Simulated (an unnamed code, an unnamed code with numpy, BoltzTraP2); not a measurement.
## NaTlCl2 (invented, CuAu-ordered zincblende type): polar coupling, polarons and model mobilities

Symmetry: P-4m2, No. 115, tetragonal system. Conventional cell: a = 4.437 Å, b = 4.437 Å, c = 6.749 Å, α = 90.00°, β = 90.00°, γ = 90.00°. Nearest to Na lie 4 Cl at 2.63 Å. Nearest to Tl lie 4 Cl at 2.96 Å. Cl has 2 Na at 2.63 Å and 2 Tl at 2.96 Å nearest. Farther neighbours and most contacts between anions are not listed.

```yaml
method: DFT LDA, scalar-relativistic, plane waves, PAW
program: the unnamed code and the unnamed code with numpy post-processing
settings_of_one_run: cutoff 420 eV, 6×6×4 k-mesh, fixed occupations
cost: 3 runs, 3.4 min in all on 2 threads of Arm Neoverse V1, shared host (the runs of this entry)
notes: The structure was built from a prototype and need not be the compound’s stable phase. The continuum model cannot tell whether a carrier traps itself on a few atoms, as holes do in many halides and oxides. These are closed-form models on parabolic, isotropic bands, good for trends. They leave out intervalley, optical deformation and piezoelectric scattering, so where polar coupling is weak the mobilities can be several times too high, for holes up to ten times. Semilocal functionals usually give gaps that are too small, and light masses that are too light along with them. Spin–orbit coupling is left out, which can shift and split bands of the heavier elements. The structure was built on a prototype and is not known to exist; its stability against other structures was not tested.
electron_polaron: α = 3.18, binding 78 meV, Hellwarth mobility (polar modes) 14.3 cm²/Vs at 300 K
hole_polaron: α = 5.68, binding 148 meV, Hellwarth mobility (polar modes) 1.44 cm²/Vs at 300 K
```

Both carriers couple with intermediate strength, and form large polarons of raised mass. No relaxation-time mobility is given for the electron: its polar coupling is too strong for a scattering picture.

[Launcher and loader lines and one remark on files are left out of these logs.]

[Logs are printed without paths, hosts, clocks, repeated set-up lines and the standing remarks that a program may print on its own settings, such as how far it seeks lower states.]

[Hosts, paths, dates, database ids (printed as entryN), source tags and the programs' standing remarks are cut or masked in the printed files.]
